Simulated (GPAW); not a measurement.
# Ga chain with one Sn atom in line: current against bias, fitted and tested on a withheld row

System: Ga chain with one Sn atom in line, 12 Ga and 1 Sn in the cell. Cell as run: a = 9.000, b = 9.000, c = 33.323 Å, angles 90.0, 90.0, 90.0°, 13 atoms. From the study “Ballistic transport through a Ga chain with one Sn atom in line, from relaxation to T(E)”.

Method: GPAW LCAO, PAW setups; relaxation of the junction within the symmetry of its start, lead ends held; GPAW LCAO, PAW setups; Landauer transmission from Green's functions with principal layers (ASE), zero bias (GPAW 26.7.0). Settings shared by all rows: DZP basis, PBE, grid spacing 0.2 Å, smearing width 0.1 eV, energies (-2, 2, 0.025) eV, broadening 0.0001 eV, 1×1×3 SCF mesh, 15 k-points along the leads, period 7.65 Å, temperature 300 K. The leads kept an estimated spacing and the cell its length, so the junction may be under some tension or compression. The geometry comes from the orbital basis, which tends to overbind, and kept the symmetry of the start, so a structure of lower symmetry may lie lower. Spin-orbit coupling is left out, which matters for the heavy atoms here. The currents use the zero-bias T(E) throughout, which holds only while the bias is small against the distance to the nearest feature.

Current through one cell, from the zero-bias transmission. not self-consistent under bias; the bias window is split evenly.

The table, with one value held back:

| bias (V) | current (μA) |
| --- | --- |
| 0.1 | 19.5 |
| 0.2 | 38.7 |
| 0.5 | 90.0 |
| 1 | 157.3 |
| 1.5 | ? |
| 2 | 293.0 |

Q: Choose a law, fit it, and give the withheld current (bias = 1.5 V).

**Law.** With a transmission fixed at zero bias and a window split evenly, the current is odd in the bias: the first term is the conductance and the next ones follow the change of the transmission across the window. In symbols, I = c1 V + c3 V³ + c5 V⁵, with current in μA.

**Fit.** Least squares on 5 rows gives c1 = 191.005, c3 = -41.337 and c5 = 7.5529.

| bias (V) | computed | fit | computed − fit |
| --- | --- | --- | --- |
| 0.1 | 19.5 | 19.06 | 0.44 |
| 0.2 | 38.7 | 37.87 | 0.83 |
| 0.5 | 90.0 | 90.57 | -0.57 |
| 1 | 157.3 | 157.22 | 0.08 |
| 2 | 293.0 | 293.01 | -0.01 |

In this fit the linear term is a conductance of 2.47 G₀ (G₀ = 77.48 μS).

**Prediction.** At bias = 1.5 V the law predicts 204.35 μA. The computed value is 224.2 μA, 19.85 above the prediction (9.7 % of it). The row lies between fitted rows, so this is an interpolation. The miss is 40 times the rms residual of the fit, 0.49.

So the prediction fails: the law follows the fitted rows but not this one.

The run (GPAW, transmission, PBE, LCAO, Ga12Sn, 13 atoms, k-mesh 1×1×3, basis dzp, transverse mesh 1×1) took 55 s on 1 thread of Arm Neoverse V1, shared host.

[Hosts, paths, dates, database ids (printed as entryN), source tags and the programs' standing remarks are cut or masked in the printed files.]
